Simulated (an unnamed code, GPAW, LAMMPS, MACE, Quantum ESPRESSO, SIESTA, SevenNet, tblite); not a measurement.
# Amorphous 28Y2O3-72Al2O3 (mol %) (90 atoms) in GPAW, part 2 of 2

How do the settings of GPAW change the result for amorphous 28Y2O3-72Al2O3 (mol %) (90 atoms)? A plane-wave run serves as the yardstick.

Program: GPAW 26.7.0; the method stands at each step. Banners, paths, timers and routine set-up lines are dropped from the logs unmarked, and long logs keep their key lines alone; longer cuts are marked.

So far. Step 3 (PBE, LCAO sz(dzp), h 0.18 Å): Against the first run (40 %), the force difference from the reference is 103 %, with 450 basis functions against 1330: the smaller basis costs accuracy. Step 4 (RPBE, LCAO dzp, h 0.18 Å): Against the first run (40 %), the force difference from the reference is 48 %; the model has changed, so this is no error of the program alone.

### 5. PBE, LCAO dzp, h 0.22 Å

Method: Kohn-Sham DFT, PBE, PAW, atomic orbitals (dzp).

Contents of run.py:

```python
import numpy as np
from ase.io import read
from gpaw import GPAW, FermiDirac

atoms = read("structure.xyz")
atoms.calc = GPAW(
    mode="lcao",
    basis="dzp",
    h=0.22,
    xc="PBE",
    kpts={"size": (1, 1, 1), "gamma": True},
    occupations=FermiDirac(0.05),
    maxiter=200,
    symmetry={"point_group": False},
    txt="gpaw.txt",
)
energy = atoms.get_potential_energy(force_consistent=True)
forces = atoms.get_forces()
print(f"energy {energy:.6f} eV")
print("forces (eV/A)")
for i, (a, f) in enumerate(zip(atoms, forces)):
    print(f"{i:4d} {a.symbol:2s} {f[0]:10.5f} {f[1]:10.5f} {f[2]:10.5f}")
print(f"Fermi level {atoms.calc.get_fermi_level():.4f} eV")
for k in range(len(atoms.calc.get_ibz_k_points())):
    for s in range(atoms.calc.get_number_of_spins()):
        e = atoms.calc.get_eigenvalues(kpt=k, spin=s)
        n = np.searchsorted(e, atoms.calc.get_fermi_level())
        print(f"k {k} spin {s} levels about the Fermi level:", np.round(e[max(n - 6, 0):n], 4).tolist(), "|", np.round(e[n:n + 6], 4).tolist())
```

Contents of structure.xyz:

```xyz
90
Lattice="10.19357 0.00000 0.00000 0.00000 10.19357 0.00000 0.00000 0.00000 10.19357" Properties=species:S:1:pos:R:3 pbc="T T T"
[... 90 atom lines left out: the same atoms as in the first run ...]
```

On the command line:

```console
> OMP_NUM_THREADS=1 python run.py > output.txt
```

Log:

```text
energy -642.420760 eV
forces (eV/A)
   0 Y     0.35327   -0.18191    0.81372
   1 Y    -0.40879    0.08385   -0.19262
   2 Y     0.21112   -0.11434   -0.09249
   3 Y     0.48944   -0.18703   -0.76807
   4 Y     0.29039   -0.28422   -0.33991
   5 Y     0.63629    0.76528    0.33785
[...]
87 O     0.09654   -0.06114    1.05767
  88 O     0.47047   -0.09180    0.33368
  89 O     1.61746    0.09368   -0.01584
Fermi level 6.1378 eV
k 0 spin 0 levels about the Fermi level: [4.5248, 4.5449, 4.5773, 4.6218, 4.6686, 4.7422] | [8.6722, 9.3527, 9.5026, 9.7964, 9.9636, 9.9667]
```

gpaw.txt:

```text
Input parameters:
  mode=LCAO(),
  basis={'default': 'dzp'},
  h=0.22,
  kpts=MonkhorstPack(size=(1, 1, 1), gamma=True),
  maxiter=200,
  occupations=Occupations(name='fermi-dirac', width=0.05, fixmagmom=False),
[... lines left out ...]
  Fermi-Dirac:
[... lines left out ...]
convergence criteria:
- Maximum [total energy] change in last 3 cyles: 0.0005 eV / valence electron
[... lines left out ...]
Converged in 10 steps
[... lines left out ...]
  Free energy:    -642.420760
[... lines left out ...]
Fermi level: 6.138
[... lines left out ...]
|        ... |               |           |
|        311 |        12.885 |     0.000 |
Gap: 3.930 eV
Transition (v -> c):
  (s=0, k=0, n=255, [0.00, 0.00, 0.00]) -> (s=0, k=0, n=256, [0.00, 0.00, 0.00])
No difference between direct/indirect transitions
```

Against the reference:

| Quantity | Value |
| --- | --- |
| r.m.s. force component | 0.5805 eV/Å |
| r.m.s. difference of force components | 197.1 meV/Å |
| longest difference of force vectors | 618 meV/Å |
| force difference over r.m.s. force | 44.09 % |
| slope of forces against the reference's | 1.246 |
| correlation of force components | 0.9597 |
| gap (highest filled to lowest empty level) | 3.93 eV |
| gap difference | -0.098 eV |
| energy less the same-level run's | 102.2 meV/atom |
| r.m.s. force difference from the same-level run | 94.16 meV/Å |

This is a coarse setting, run to see what it loses.

Against the first run (40 %), the force difference from the reference is 44 %: the grid matters here.

The forces add up to 2.3 eV/Å instead of zero, usually a sign of too coarse a grid.

### 6. All runs compared

Differences are against the plane-wave reference, forces as r.m.s. over components; share is that over the reference's r.m.s. force, slope the least-squares factor from reference forces to these. Total energies of different programs have different zeros and aren't compared.

```tsv
run	Δ force, r.m.s. (meV/Å)	share (%)	slope	Δ gap (eV)
reference	-	-	-	-
GPAW PBE, LCAO dzp, h 0.18 Å	180	40.2	1.250	-0.0921
GPAW PBE, LCAO sz(dzp), h 0.18 Å (coarse)	459	103	1.476	-0.540
GPAW RPBE, LCAO dzp, h 0.18 Å	214	47.8	1.292	0.0356
GPAW PBE, LCAO dzp, h 0.22 Å (coarse)	197	44.1	1.246	-0.098
```

Rows marked coarse were listed beforehand as settings not expected to be converged; some can still land near the reference.

Within one program, basis, potentials and functional, energies share a zero. Each run against its twin at the usual cutoff or grid and solver:

```tsv
run	twin	Δ energy (meV/atom)	Δ force, r.m.s. (meV/Å)
GPAW PBE, LCAO dzp, h 0.22 Å	LCAO dzp, h 0.18 Å	102	94.2
```

### 7. Outcome

* nearest in forces: GPAW PBE, LCAO dzp, h 0.18 Å, 40 %

In words: The PBE run in local orbitals, coarse settings apart, differs by 40 % (GPAW PBE, LCAO dzp, h 0.18 Å); basis, grid and potentials can all enter, and differences of this size make the forces unusable. Rows with another functional or a dispersion term differ by 48 % (GPAW RPBE, LCAO dzp, h 0.18 Å), which mixes the change of model with differences of basis and potentials. Runs with settings chosen to be coarse differ by 44 % (GPAW PBE, LCAO dzp, h 0.22 Å) to 103 % (GPAW PBE, LCAO sz(dzp), h 0.18 Å), their programs' other errors included. GPAW PBE, LCAO dzp, h 0.18 Å stiffens the forces by a factor of 1.25 while following their directions (correlation 0.970). At the same functional, gaps differ from the reference's 4.03 eV by between -0.54 and -0.09 eV. The quench rate of 20 K/ps is many orders above laboratory rates, so the cell is likely richer in defects and strain than a real sample. The network of bonds at the start is that of the classical potential that made the cell, and needn't be the one that DFT or experiment would give. The reference's stress is far from hydrostatic: its diagonal is 6.7, 4.6, 7.9 GPa, compression counted positive. The reference's pressure of 6.4 GPa belongs to a cell and atoms that aren't relaxed at this level. The electronic-structure runs sample only Γ, in a cell whose shortest periodic width is 10 Å.

[Also dropped from logs without a mark: logging warnings of Python, and SIESTA's first energy breakdown and zero terms.]

[Logs are printed without paths, hosts, clocks, repeated set-up lines and the standing remarks that a program may print on its own settings, such as how far it seeks lower states.]

[Hosts, paths, dates, database ids (printed as entryN), source tags and the programs' standing remarks are cut or masked in the printed files.]

[This study's Quantum ESPRESSO runs used version 7.5.]
